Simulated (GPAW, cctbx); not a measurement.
# ScGa3: what bonding does to one electron reflection, worked out

ScGa3, Pm-3m (no. 221), a = 4.1169 Å, b = 4.1169 Å, c = 4.1169 Å, α = 90.00°, β = 90.00°, γ = 90.00°.

| atom | mult. | x | y | z |
| --- | --- | --- | --- | --- |
| Ga1 | 3 | 0 | 1/2 | 1/2 |
| Sc1 | 1 | 0 | 0 | 0 |

The structure was built from the Cu3Au structure type, with a starting volume within about 10 % of a database entry's, and then relaxed; it need not be the stable form.

A DFT run (GPAW, PBE, 450 eV, 6×6×6 k-points, Fermi–Dirac width 0.1 eV) gives the static X-ray structure factor of 020 as 83.675 e for the conventional cell; superposed free atoms give 83.960 e. **Problem.** Find the Fourier component V of the crystal potential and the two-beam extinction distance at 200 kV in both cases.

## Step 1: Geometry

The cell volume is Ω = 69.78 Å³ and d(020) = 2.0585 Å, so g = 1/d = 0.4858 Å⁻¹.

## Step 2: The nuclei

Electrons feel nuclei as well as electrons, so the nuclear charges are summed with the same phases.

Phase sums Σ exp(2πi h·x), turned so that the total is real and positive: Ga +3.000, Sc +1.000. Then F_Z = 31 × (+3.000) + 21 × (+1.000) = 114.00 e. The electron term has the same sign for this reflection.

## Step 3: Mott–Bethe

Poisson's equation, term by term, gives V = (e/4πε₀)(F_Z − F)/(πΩg²), with e/4πε₀ = 14.3996 V Å.

The prefactor is 14.3996 × 2.0585²/(π × 69.78) = 0.27835 V per electron. Free atoms: (114.00 − 83.960) × 0.27835 = 8.362 V. Crystal: (114.00 − 83.675) × 0.27835 = 8.441 V. F changes by -0.34 % and V by +0.9 %: the same 0.28 e is measured against F_Z − F = 30.0 e in place of F = 84.0 e.

## Step 4: Extinction distance

In the two-beam case ξ = 1/(λU) with U = 2γm₀eV/h², that is ξ = 150.41 V Å²/(γλV).

At 200 kV, λ = 0.02508 Å and γ = 1.3914. Free atoms: ξ = 515 Å. Crystal: ξ = 511 Å. The thickness fringes go as sin²(πt/ξ), so the two patterns slip by a quarter of a period when t|1/ξ₁ − 1/ξ₀| = 1/4, at t ≈ 1358 nm, thicker than usual samples. Thermal motion, absorption and many-beam coupling, left out here, change a real pattern.

## Step 5: Answer

V(020) is 8.44 V against 8.36 V, and ξ is 511 against 515 Å. Limits: static atoms, two beams.

Run times and hardware (ScGa3), on shared hosts:

| program | run | level | atoms | k-mesh | cutoff | hardware | wall time |
| --- | --- | --- | --- | --- | --- | --- | --- |
| GPAW | relaxation | PBE | 4 | 5×5×5 | 570 eV | 4 MPI ranks of Arm Neoverse N1 | 18 s |
| GPAW | SCF and density | PBE | 4 | 6×6×6 | 450 eV | 4 MPI ranks of Arm Neoverse N1 | 12 s |
| cctbx | structure factors | – | – | – | – | 1 thread of Arm Neoverse N1 | 0.41 s |

Each time is that of one step. Some steps read the files of earlier runs, which need not all be listed here.
